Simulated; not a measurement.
# 5-layer 1T-CdCl2 (AA) in a perpendicular field

What dipole does a perpendicular field induce in the 5-layer 1T-CdCl2 (AA), and does the gap follow? A positive field points along +c.

Calculated with an electronic-structure code; plane-wave DFT, PBE-D3(BJ), built-in PAW.

**1. Set-up**

The cell holds 15 atoms: 10 Cl and 5 Cd. Cell: a = 3.910 Å, b = 3.910 Å, c = 73.644 Å, α = 90.0°, β = 90.0°, γ = 120.0°. Regions: layer 1: 1T-CdCl2, 3 atoms (2 Cl and 1 Cd); layer 2: 1T-CdCl2, 3 atoms (2 Cl and 1 Cd); layer 3: 1T-CdCl2, 3 atoms (2 Cl and 1 Cd); layer 4: 1T-CdCl2, 3 atoms (2 Cl and 1 Cd); layer 5: 1T-CdCl2, 3 atoms (2 Cl and 1 Cd). Vacuum lies along c.

**2. Relaxation**

The starting cell is a guess, so the in-plane lattice and the atoms are relaxed first, with the slab cut off from its images along the normal.

Input file input.yaml:

```yaml
crystal:
  lattice:
    - [3.91, 0.0, 0.0]
    - [-1.955, 3.3861593288, 0.0]
    - [0.0, 0.0, 73.6442719099]
  atoms:
    - { symbol: Cl, position: [0.6666666667, 0.3333333333, 0.3550853219] }
    - { symbol: Cd, position: [0.0, 0.0, 0.3672305597] }
    - { symbol: Cl, position: [0.3333333333, 0.6666666667, 0.3793757974] }
    - { symbol: Cl, position: [0.6666666667, 0.3333333333, 0.4214700421] }
    - { symbol: Cd, position: [0.0, 0.0, 0.4336152799] }
    - { symbol: Cl, position: [0.3333333333, 0.6666666667, 0.4457605176] }
    - { symbol: Cl, position: [0.6666666667, 0.3333333333, 0.4878547623] }
    - { symbol: Cd, position: [0.0, 0.0, 0.5] }
    - { symbol: Cl, position: [0.3333333333, 0.6666666667, 0.5121452377] }
    - { symbol: Cl, position: [0.6666666667, 0.3333333333, 0.5542394824] }
    - { symbol: Cd, position: [0.0, 0.0, 0.5663847201] }
    - { symbol: Cl, position: [0.3333333333, 0.6666666667, 0.5785299579] }
    - { symbol: Cl, position: [0.6666666667, 0.3333333333, 0.6206242026] }
    - { symbol: Cd, position: [0.0, 0.0, 0.6327694403] }
    - { symbol: Cl, position: [0.3333333333, 0.6666666667, 0.6449146781] }
  periodic: [true, true, false]
kpoints:
  mp_grid: { grid: [12, 12, 1] }
hamiltonian:
  xc: pbe
  dispersion: d3bj
scf:
  occupations: { method: fermi_dirac, width: 0.05 }
  convergence: { dr2_threshold: 1.0e-09 }
relax:
  f_tol: 0.004
  max_steps: 90
  cell: {}
output:
  write_potential: true
  write_density: true
  volumetric_format: npy
```

Launch:

```console
> dft run input.yaml --threads 4 --pin off --max-ram 16384MiB --backend cpu --events-out ev --progress --plain --runs-dir out
```

Numbers of over 12 decimals in the logs are rounded to 6 here.

What it wrote:

```text
Warning: relax.cell: scf.convergence.dr2_threshold = 1e-9 eV is looser than the 1.52677446062e-10 eV advised for a relaxation that steers and ends on the stress (1e-10 eV for each atom of the cell: 15, times the square of relax.cell.stress_2d_tol = 0.05 N/m over 31.3 Å (the atoms' height at the walk's start and 5 Å past either face), 1.595e-2 GPa, over a crystal's default 0.05). What an SCF threshold leaves in a stress goes as its square root, and in the free energy as the threshold itself, and one threshold admits the most on a small cell: [figures from the program's tests cut] Set scf.convergence.dr2_threshold to 1.52677446062e-10 eV or tighter. [rest of the remark cut]
Engine: dft, aarch64-unknown-linux-gnu
Pseudopotentials: kind: paw
Pseudopotential: Cl, paw, valence charge 7, recommended cutoff 420 eV (normal), Cl.paw
Pseudopotential: Cd, paw, valence charge 20, recommended cutoff 420 eV (normal), Cd.paw
Functional definition: PBE
  parameter kappa = 0.804
  parameter beta = 0.066725
  exchange = pbe_x(kappa = kappa, mu = beta*pi^2/3)
  correlation = pbe_c(beta = beta)
Crystal: 15 atoms, lattice volume = 975.042 Å³
Basis set: ecut = 420 eV, 19303 PW (Γ), exchange–correlation on 54×54×1000 points (8 copies of the dense FFT grid, shifted against one another)
Bands: 102, of which v1, the nominal top of the filled ones, is band 85 counted from 1 (84 counted from 0)
Symmetry: 12 space group operations
Space group: P-3m1 (ITA 164), of the structure as read, at distance tolerance 9.9e-5 Å
k-points: 19 of 144
Non-local potential: Cl, projectors of the file, l = 0: 2, l = 1: 2, l = 2: 2
Non-local potential: Cd, projectors of the file, l = 0: 3, l = 1: 2, l = 2: 2, l = 3: 1
PAW form: soft (Blöchl's): semilocal exchange-correlation on the pseudo side does not see the compensation charge
PAW one-centre angular grid: Cl, 110 points (default); XC on 64 Gauss nodes
PAW one-centre angular grid: Cd, 590 points (default); XC on 64 Gauss nodes
Initial density: superposition of atomic densities (neutral atoms: chi_scale 0, normalization atom), corrected by the library's trained network
Initial wavefunctions: pseudopotential atomic-orbital guess
Functional: x = pbe(κ = 0.804, μ = 0.219515), c = pbe(β = 0.066725)
SCF iter   1: F=—  HF=-52077.641578 eV  |F-HF|=—  |Δ(HF+E_count)|=         —  Δρ=9.51e-4  dr2=1.09e-2  ethr=1.77e-3  ⟨swp⟩=14.3  Hψ=12875  notcnv=0  defer=48
preconditioner: auto → Resta (q_TF=auto, 2.039 Å⁻¹)  ε∞=2.1  [insulator: Δε(μ)=3.433 eV  Ē_g=12.941 eV  σ=0.050 eV  W_gap=1.00  n_scr=160 (ndim 8)  ℏωp=13.6 eV  f_vac=0.671  D(μ)=0.00/eV (n_scr^D=0)  ε∞_Penn≈2.1  vacuum switching on, ρ_ref=1.2e-2 e/Å³]
SCF iter   2: F=—  HF=-52077.642818 eV  |F-HF|=—  |Δ(HF+E_count)|=   1.24e-3  Δρ=3.92e-4  dr2=1.31e-3  ethr=6.40e-6  ⟨swp⟩=3.9  Hψ=5909  notcnv=0  defer=195
SCF iter   3: F=—  HF=-52077.642875 eV  |F-HF|=—  |Δ(HF+E_count)|=   5.72e-5  Δρ=1.47e-4  dr2=2.01e-4  ethr=7.68e-7  ⟨swp⟩=3.4  Hψ=3938  notcnv=0  defer=195
SCF iter   4: F=—  HF=-52077.643071 eV  |F-HF|=—  |Δ(HF+E_count)|=   1.96e-4  Δρ=4.19e-5  dr2=2.36e-5  ethr=1.18e-7  ⟨swp⟩=2.9  Hψ=3382  notcnv=0  defer=195
SCF iter   5: F=—  HF=-52077.643046 eV  |F-HF|=—  |Δ(HF+E_count)|=   2.49e-5  Δρ=1.26e-5  dr2=1.93e-6  ethr=1.39e-8  ⟨swp⟩=2.8  Hψ=3588  notcnv=0  defer=195
SCF iter   6: F=—  HF=-52077.643004 eV  |F-HF|=—  |Δ(HF+E_count)|=   4.23e-5  Δρ=4.11e-6  dr2=1.55e-7  ethr=1.14e-9  ⟨swp⟩=3.2  Hψ=3927  notcnv=0  defer=195
SCF iter   7: F=—  HF=-52077.643004 eV  |F-HF|=—  |Δ(HF+E_count)|=   4.42e-7  Δρ=8.00e-7  dr2=5.08e-9  ethr=9.12e-11  ⟨swp⟩=3.1  Hψ=3832  notcnv=0  defer=195
SCF iter   8: F=-52077.643004 eV  HF=-52077.643004 eV  |F-HF|=8.29e-10  |Δ(HF+E_count)|=   1.21e-8  Δρ=2.67e-7  dr2=5.75e-10  ethr=1.00e-12  ⟨swp⟩=11.7  Hψ=15998  notcnv=0
SCF 1 converged in 8 iterations: F = -52077.643004 eV  dr2 = 5.75e-10
  greatest PAW one-centre occupation: 1.000 electrons in one spin orbital (limit 2), on the Cd atom at site 7 (counted from 0), in its partial waves of l = 0
relax step   1: F+E_penalty+E_count = -52077.64300408 eV  Δ(F+E_penalty+E_count) = +0.000e0 eV  max|allowed force component| = 3.932e0 eV/Å  Δτ_max = 0.0000 Å  P = +66.627 N/m  Ω = 975.042 Å³  fix = [c, alpha, beta]  reactions: c +0.000 N/m  (8 SCF iters, accepted)
Crystal: 15 atoms, lattice volume = 1017.000 Å³
Basis set: ecut = 420 eV, 20023 PW (Γ), exchange–correlation on 54×54×1000 points (8 copies of the dense FFT grid, shifted against one another)
Initial density: handed on by an earlier stage of this run
Initial wavefunctions: those handed on with the density
iter 1 solved again at ethr=1.39e-4 eV; its pass at ethr=3.10e-3 eV (dr2=2.37e-1 eV) is discarded
SCF iter   1: F=—  HF=-52084.492055 eV  |F-HF|=—  |Δ(HF+E_count)|=         —  Δρ=4.88e-3  dr2=2.38e-1  ethr=1.39e-4  ⟨swp⟩=6.4  Hψ=11611  notcnv=0  defer=18
preconditioner: auto → Resta (q_TF=auto, 2.025 Å⁻¹)  ε∞=2.1  [insulator: Δε(μ)=3.230 eV  Ē_g=12.532 eV  σ=0.050 eV  W_gap=1.00  n_scr=172 (ndim 8)  ℏωp=13.3 eV  f_vac=0.666  D(μ)=0.00/eV (n_scr^D=0)  ε∞_Penn≈2.1  vacuum switching on, ρ_ref=1.1e-2 e/Å³]
SCF iter   2: F=—  HF=-52084.429668 eV  |F-HF|=—  |Δ(HF+E_count)|=   6.24e-2  Δρ=2.37e-3  dr2=3.20e-2  ethr=1.39e-4  ⟨swp⟩=3.5  Hψ=2879  notcnv=0  defer=28
SCF iter   3: F=—  HF=-52084.426337 eV  |F-HF|=—  |Δ(HF+E_count)|=   3.33e-3  Δρ=5.32e-4  dr2=1.34e-3  ethr=1.88e-5  ⟨swp⟩=2.1  Hψ=3390  notcnv=0  defer=40
SCF iter   4: F=—  HF=-52084.426732 eV  |F-HF|=—  |Δ(HF+E_count)|=   3.95e-4  Δρ=1.59e-4  dr2=2.86e-4  ethr=7.91e-7  ⟨swp⟩=3.0  Hψ=3826  notcnv=0  defer=42
SCF iter   5: F=—  HF=-52084.426665 eV  |F-HF|=—  |Δ(HF+E_count)|=   6.78e-5  Δρ=3.89e-5  dr2=1.50e-5  ethr=1.68e-7  ⟨swp⟩=2.9  Hψ=3641  notcnv=0  defer=43
SCF iter   6: F=—  HF=-52084.426655 eV  |F-HF|=—  |Δ(HF+E_count)|=   9.75e-6  Δρ=1.59e-5  dr2=3.34e-6  ethr=8.84e-9  ⟨swp⟩=3.0  Hψ=3942  notcnv=0  defer=45
SCF iter   7: F=—  HF=-52084.426620 eV  |F-HF|=—  |Δ(HF+E_count)|=   3.45e-5  Δρ=4.40e-6  dr2=3.19e-7  ethr=1.96e-9  ⟨swp⟩=2.8  Hψ=3414  notcnv=0  defer=45
SCF iter   8: F=—  HF=-52084.426620 eV  |F-HF|=—  |Δ(HF+E_count)|=   3.58e-8  Δρ=9.21e-7  dr2=7.91e-9  ethr=1.88e-10  ⟨swp⟩=3.0  Hψ=3493  notcnv=0  defer=45
SCF iter   9: F=—  HF=-52084.426620 eV  |F-HF|=—  |Δ(HF+E_count)|=   1.40e-8  Δρ=4.10e-7  dr2=1.87e-9  ethr=1.00e-12  ⟨swp⟩=11.1  Hψ=14972  notcnv=0
SCF iter  10: F=-52084.426620 eV  HF=-52084.426620 eV  |F-HF|=2.33e-10  |Δ(HF+E_count)|=  5.17e-10  Δρ=1.27e-7  dr2=2.26e-10  ethr=1.00e-12  ⟨swp⟩=8.6  Hψ=11388  notcnv=0
SCF 2 converged in 10 iterations: F = -52084.426620 eV  dr2 = 2.26e-10
[...]
relax step  13: F+E_penalty+E_count = -52087.01977885 eV  Δ(F+E_penalty+E_count) = -2.274e-2 eV  max|allowed force component| = 3.295e-2 eV/Å  Δτ_max = 0.1906 Å  P = -0.048 N/m  Ω = 951.139 Å³  energy of the carried Pulay correction = +1.839e-3 eV  fix = [c, alpha, beta]  reactions: c -0.000 N/m  (10 SCF iters, accepted)
relax step  14: F+E_penalty+E_count = -52087.02506961 eV  Δ(F+E_penalty+E_count) = -5.291e-3 eV  max|allowed force component| = 7.531e-3 eV/Å  Δτ_max = 0.1576 Å  P = +0.051 N/m  Ω = 946.852 Å³  energy of the carried Pulay correction = +2.174e-3 eV  fix = [c, alpha, beta]  reactions: c +0.000 N/m  (10 SCF iters, accepted)
relax step  15: F+E_penalty+E_count = -52087.02535024 eV  Δ(F+E_penalty+E_count) = -2.806e-4 eV  max|allowed force component| = 1.846e-3 eV/Å  Δτ_max = 0.0377 Å  P = +0.028 N/m  Ω = 946.773 Å³  energy of the carried Pulay correction = +2.180e-3 eV  fix = [c, alpha, beta]  reactions: c +0.000 N/m  (8 SCF iters, accepted)
relax step  16: F+E_penalty+E_count = -52087.02534838 eV  Δ(F+E_penalty+E_count) = +1.865e-6 eV  max|allowed force component| = 6.795e-4 eV/Å  Δτ_max = 0.0058 Å  P = +0.007 N/m  Ω = 946.918 Å³  energy of the carried Pulay correction = +2.169e-3 eV  fix = [c, alpha, beta]  reactions: c +0.000 N/m  (7 SCF iters, accepted)
Initial wavefunctions: pseudopotential atomic-orbital guess (no wavefunctions were taken with the density)
iter 1 solved again at ethr=1.20e-6 eV; its pass at ethr=3.10e-3 eV (dr2=2.03e-3 eV) is discarded
SCF iter   1: F=—  HF=-52087.023595 eV  |F-HF|=—  |Δ(HF+E_count)|=         —  Δρ=3.52e-5  dr2=1.97e-6  ethr=1.20e-6  ⟨swp⟩=8.0  Hψ=19607  notcnv=0  defer=12
eigensolver tolerance schedule: the retry pair's looser diagonalisation over-reported the residual by 1028.99 of it (diagonalisation noise at 0.66 of the residual, at the tolerance the schedule requests for it); recorded, not acted on — ethr = c·dr2/N_el stays at c = 1.0e-1
SCF iter   2: F=—  HF=-52087.023489 eV  |F-HF|=—  |Δ(HF+E_count)|=   1.06e-4  Δρ=1.62e-5  dr2=5.06e-7  ethr=1.16e-9  ⟨swp⟩=4.1  Hψ=5818  notcnv=0  defer=6
SCF iter   3: F=—  HF=-52087.023490 eV  |F-HF|=—  |Δ(HF+E_count)|=   4.37e-7  Δρ=4.65e-6  dr2=3.32e-8  ethr=2.98e-10  ⟨swp⟩=2.2  Hψ=2723  notcnv=0  defer=6
SCF iter   4: F=-52087.023490 eV  HF=-52087.023490 eV  |F-HF|=2.47e-9  |Δ(HF+E_count)|=   3.81e-8  Δρ=3.65e-7  dr2=3.61e-10  ethr=1.00e-12  ⟨swp⟩=29.5  Hψ=20905  notcnv=0
SCF 17 converged in 4 iterations: F = -52087.023490 eV  dr2 = 3.61e-10
relax step  17: F+E_penalty+E_count = -52087.02348996 eV  Δ(F+E_penalty+E_count) = +1.858e-3 eV  max|allowed force component| = 7.427e-4 eV/Å  Δτ_max = 0.0000 Å  P = -0.005 N/m  Ω = 946.918 Å³  fix = [c, alpha, beta]  reactions: c -0.000 N/m  stress off target by 5.33e-3 N/m on what of the cell is left free  SCF on the basis re-selected at this cell (its energy is not comparable with the rows above)  (4 SCF iters)
basis re-selected at this cell: Δ(F+E_penalty+E_count) = +1.858e-3 eV, ΔP = -0.012 N/m vs the last step (what re-selecting the basis moved, of the pressure what is left beyond the Pulay correction that the steps carried, after the strain that the cell walked since its last selection, with what the two solves' SCF thresholds leave and, on support functions, any second-order correction that the steps lacked; it is no m [...]
WARN: The output density's exchange-correlation potential varies sharply where the density is thin. Do not read a vacuum level from v_tot or v_xc, or from such a field of the output density. On a cell that repeats whose density bears no net charge and no dipole along the vacuum's axis use v_es (v_loc + v_h of the components); under efield.dipole_correction with no amplitude use v_es + v_field, which holds any externa [...]
SCF converged after 4 iterations
Free energy (F): -52087.023490 eV
Harris-Foulkes:  -52087.023490 eV  (|F-HF|=2.47e-9)
Internal energy: -52087.023490 eV  (E = F + TS)
E sigma→0 (E₀):  -52087.023490 eV
Fermi energy:    -6.042246 eV
--- Per-component energies (eV) ---
  E_band       = -4838.961052
  E_kinetic    = 4132.333883
  E_local      = -1810991.572627  (includes V_loc(G=0)·N_el)
  E_nonlocal   = 462.559786
  E_hartree    = 903281.619367
  E_xc         = -1949.982647
  E_vxc        = -2321.721773  (∫ρ·V_xc dr)
  E_paw        = -27018.288860  (= ΣΔE_a)
  E_vpaw       = -2683.801962  (= ΣTr[D̂ρ^β])
  E_aug_tail   = 0.000968  (compensation charges beyond the density's cutoff)
  E_ewald      = 879999.673949
  E_disp       = -3.367310  (pairwise vdW)
  E_smearing   = -0.000000  (= −TS)
  E_closure    = 0.000000  (closes the sum)
  Σ components = -52087.023490   (vs F -52087.023490, Δ=0.00e0)
--- Forces (eV/Å), atoms counted from 1 ---
  atom   1  Cl    -0.00000000    -0.00000000    -0.00039876
  atom   2  Cd    -0.00000000     0.00000000     0.00044910
  atom   3  Cl     0.00000000     0.00000000    -0.00009940
  atom   4  Cl     0.00000000    -0.00000000    -0.00035150
  atom   5  Cd    -0.00000000     0.00000000     0.00016981
  atom   6  Cl     0.00000000     0.00000000     0.00023394
  atom   7  Cl    -0.00000000    -0.00000000    -0.00074268
  atom   8  Cd    -0.00000000    -0.00000000     0.00000000
  atom   9  Cl    -0.00000000     0.00000000     0.00074268
  atom  10  Cl    -0.00000000    -0.00000000    -0.00023394
  atom  11  Cd     0.00000000    -0.00000000    -0.00016981
  atom  12  Cl     0.00000000     0.00000000     0.00035150
  atom  13  Cl     0.00000000    -0.00000000     0.00009940
  atom  14  Cd     0.00000000    -0.00000000    -0.00044910
  atom  15  Cl     0.00000000     0.00000000     0.00039876
  max |Σ_I F_I| component: 1.02e-16 eV/Å
--- 2D stress c σ (N/m, compression-positive) ---
       -0.005331      -0.000000      -0.000000
       -0.000000      -0.005331      -0.000000
       -0.000000      -0.000000      -0.000000
  P = ½ c Tr σ = -0.0053 N/m
--- Band table (eV; the first three rows and the last of 19) ---
  k-point 0: bands = [... 81 lower, -7.9917, -7.9917, -7.9781, -7.9781, -4.3639, -4.1948, -3.9477, -3.6769, ... 13 higher]
  k-point 1: bands = [... 81 lower, -8.0648, -8.0268, -7.9975, -7.9817, -4.1258, -3.9836, -3.7742, -3.5446, ... 13 higher]
  k-point 2: bands = [... 81 lower, -8.0442, -8.0314, -8.0082, -7.9871, -3.5908, -3.5115, -3.3931, -3.2630, ... 13 higher]
  k-point 18: bands = [... 81 lower, -8.1352, -8.1352, -8.0334, -8.0334, -2.8166, -2.7467, -2.6533, -2.5615, ... 13 higher]
  ° read free of the cell's end (the report's vacuum.weakly_bound_levels)
  °? not known for the slab's own: over its row's bound_up_to_ev there, or no deeper under its free states than its continued_xc_part_ev in size
--- Relaxed structure (16 steps of the walk, 16 accepted, 1 SCFs on fresh bases) ---
  F+E_penalty+E_count = -52087.02348996 eV   max|allowed force component| = 7.427e-4 eV/Å   (the final SCF, on the basis selected at the relaxed cell)
  cell:  # Å, volume = 946.9176 Å³
    - [3.853198, 0, 0]
    - [-1.926599, 3.336967, 0]
    - [0, 0, 73.6442719099]
  atoms:
    - { symbol: Cl, position: [0.666667, 0.333333, 0.321306] }
    - { symbol: Cd, position: [-6.325720219558623e-17, 0, 0.341033] }
    - { symbol: Cl, position: [0.333333, 0.666667, 0.360648] }
    - { symbol: Cl, position: [0.666667, 0.333333, 0.400970] }
    - { symbol: Cd, position: [-3.147383359637755e-17, 0, 0.420580] }
    - { symbol: Cl, position: [0.333333, 0.666667, 0.440188] }
    - { symbol: Cl, position: [0.666667, 0.333333, 0.480394] }
    - { symbol: Cd, position: [0, 0, 0.5] }
    - { symbol: Cl, position: [0.333333, 0.666667, 0.519606] }
    - { symbol: Cl, position: [0.666667, 0.333333, 0.559812] }
    - { symbol: Cd, position: [3.14738335963775e-17, 0, 0.579420] }
    - { symbol: Cl, position: [0.333333, 0.666667, 0.599030] }
    - { symbol: Cl, position: [0.666667, 0.333333, 0.639352] }
    - { symbol: Cd, position: [6.325720219558626e-17, 0, 0.658967] }
    - { symbol: Cl, position: [0.333333, 0.666667, 0.678694] }
```

Wall time 17 min (4 threads of Arm Neoverse N1, shared host); peak memory 3 GiB; 67 min of CPU time.

The steps of the relaxation:

```csv
step,energy less that of the first step (eV),largest force component (eV/Å),volume (Å³)
1,0.0000,3.9315,975.04
2,-6.7836,1.7926,1017.00
3,-8.5145,0.7057,1012.22
4,-8.7668,0.2589,1010.89
5,-8.9007,0.1867,1006.45
6,-9.0076,0.0914,998.18
7,-9.1026,0.0644,988.98
8,-9.1858,0.0692,978.85
9,-9.2502,0.0464,970.91
10,-9.3002,0.1160,961.92
11,-9.3319,0.0865,963.69
12,-9.3540,0.0957,949.02
13,-9.3768,0.0329,951.14
14,-9.3821,0.0075,946.85
15,-9.3823,0.0018,946.77
16,-9.3823,0.0007,946.92
17*,-9.3805,0.0007,946.92
```

Relaxation steps marked * repeat the geometry before them on a plane-wave basis chosen anew for their cell, so energy and pressure can jump there.

The run keeps the 12 symmetry operations that it works with, so distortions that break them were not tested.

```csv
cell as run,before,after,change
a (Å),3.910,3.853,-1.5 %
b (Å),3.910,3.853,-1.5 %
```

The atoms that moved most (Å, along periodic axes as changes of fractional coordinates times the final cell, across vacuum about the mean position):

```csv
atom,dx,dy,dz,length
Cl15,0.000,0.000,2.488,2.488
Cl1,0.000,0.000,-2.488,2.488
Cd14,0.000,0.000,1.929,1.929
Cd2,0.000,0.000,-1.929,1.929
Cl12,0.000,0.000,1.510,1.510
Cl4,0.000,0.000,-1.510,1.510
Cl13,0.000,0.000,1.379,1.379
Cl3,0.000,0.000,-1.379,1.379
```

Final coordinates:

```cif
data_structure
_symmetry_space_group_name_H-M 'P 1'
_symmetry_Int_Tables_number 1
_cell_length_a 3.8532
_cell_length_b 3.8532
_cell_length_c 73.6443
_cell_angle_alpha 90.000
_cell_angle_beta 90.000
_cell_angle_gamma 120.000
_cell_volume 946.92
loop_
_atom_site_label
_atom_site_type_symbol
_atom_site_fract_x
_atom_site_fract_y
_atom_site_fract_z
_atom_site_occupancy
Cl1 Cl 0.66667 0.33333 0.32131 1
Cd2 Cd 0.00000 0.00000 0.34103 1
Cl3 Cl 0.33333 0.66667 0.36065 1
Cl4 Cl 0.66667 0.33333 0.40097 1
Cd5 Cd 0.00000 0.00000 0.42058 1
Cl6 Cl 0.33333 0.66667 0.44019 1
Cl7 Cl 0.66667 0.33333 0.48039 1
Cd8 Cd 0.00000 0.00000 0.50000 1
Cl9 Cl 0.33333 0.66667 0.51961 1
Cl10 Cl 0.66667 0.33333 0.55981 1
Cd11 Cd 0.00000 0.00000 0.57942 1
Cl12 Cl 0.33333 0.66667 0.59903 1
Cl13 Cl 0.66667 0.33333 0.63935 1
Cd14 Cd 0.00000 0.00000 0.65897 1
Cl15 Cl 0.33333 0.66667 0.67869 1
```

This step gave:

```
gap on the k-mesh : 3.614 eV
```

The lattice constant a goes from 3.910 to 3.853 Å.

[end of part 1 of 2]

[Logs are printed without paths, hosts, clocks, repeated set-up lines and the standing remarks that a program may print on its own settings, such as how far it seeks lower states.]

[Hosts, paths, dates, database ids (printed as entryN), source tags and the programs' standing remarks are cut or masked in the printed files.]

[Maps of the electrostatic potential energy from the program leave out the sawtooth potential of an applied field or a dipole correction, so their vacuum need not be flat; planar profiles and work functions include it.]
